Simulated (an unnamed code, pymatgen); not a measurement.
## What cell gives these lines?

Radiation: X-rays of λ = 1.2398 Å. One phase. Its formula is ZnCr3C.

The pattern is calculated, not measured: kinematic powder X-ray diffraction, neutral independent atoms without anomalous dispersion, Lorentz-polarisation factor of an unpolarised beam without monochromator (pymatgen; isotropic B of 1.36 Å² (Zn), 1 Å² (Cr) and 1.7 Å² (C)). Listed are lines of intensity 0.1 or more between 10° and 95°.

2θ in degrees (relative intensity): 26.648 (4.2), 32.789 (100), 38.042 (54), 42.739 (0.2), 47.051 (1.2), 54.891 (26), 62.036 (0.4), 65.430 (22), 68.734 (6.8), 75.139 (0.3), 81.358 (2.5), 87.476 (0.1), 90.520 (5.8), 93.565 (6.0)

**Task.** Index the lines, give the cell and say what the absences tell of the space group.

Take 1/d² = (2 sin θ/λ)² for each line. The values are whole multiples N of one number, 0.069103 Å⁻², so the metric is cubic with N = h² + k² + l².

| 2θ (°) | 1/d² (Å⁻²) | N | hkl | a = d√N (Å) |
| --- | --- | --- | --- | --- |
| 26.648 | 0.13821 | 2 | 110 | 3.8040 |
| 32.789 | 0.20731 | 3 | 111 | 3.8041 |
| 38.042 | 0.27642 | 4 | 200 | 3.8041 |
| 42.739 | 0.34552 | 5 | 210 | 3.8041 |
| 47.051 | 0.41461 | 6 | 211 | 3.8041 |
| 54.891 | 0.55281 | 8 | 220 | 3.8041 |
| 62.036 | 0.69102 | 10 | 310 | 3.8041 |
| 65.430 | 0.76012 | 11 | 311 | 3.8041 |
| 68.734 | 0.82922 | 12 | 222 | 3.8041 |
| 75.139 | 0.96744 | 14 | 321 | 3.8041 |
| 81.358 | 1.10564 | 16 | 400 | 3.8041 |
| 87.476 | 1.24385 | 18 | 411, 330 | 3.8041 |
| 90.520 | 1.31296 | 19 | 331 | 3.8041 |
| 93.565 | 1.38205 | 20 | 420 | 3.8041 |

Cell: a = 3.8041 Å; volume 55.1 Å³.

In the true structure no condition holds for general hkl: the lattice is primitive. The space group sets no further condition on zones or rows. Absences alone leave P23, Pm-3, P432, P-43m and Pm-3m; intensities must choose among them. The listed lines don't settle it: they also obey conditions that the true group lacks (for one, h00: h=2n), since the lines that break them are weak, overlapped or out of range. Groups such as P2_13 and P4_232, each with conditions of its own, can't be excluded from this list.

In the model, 1 formula unit of ZnCr3C fills the cell, 11.0 Å³ a site, density 7.04 g/cm³.

The pattern was computed from this structure, ZnCr3C, Pm-3m (no. 221):

| site | atom | x | y | z |
| --- | --- | --- | --- | --- |
| 1a | Zn | 0 | 0 | 0 |
| 3c | Cr | 1/2 | 0 | 1/2 |
| 1b | C | 1/2 | 1/2 | 1/2 |

A made-up structure: cell and coordinates come from a PBEsol relaxation of a made-up starting structure.

What the underlying runs cost (ZnCr3C), all on 4 threads of Arm Neoverse V1, shared host:

| program | run | level | atoms | k-mesh | cutoff | wall time |
| --- | --- | --- | --- | --- | --- | --- |
| pymatgen | X-ray powder pattern | – | – | – | – | 1.4 s |
| unnamed code | cell relaxation | PBEsol, spin-polarised | 5 | 7×7×7 | 420 eV | 18 s |

[A formula made up here can match a known compound.]
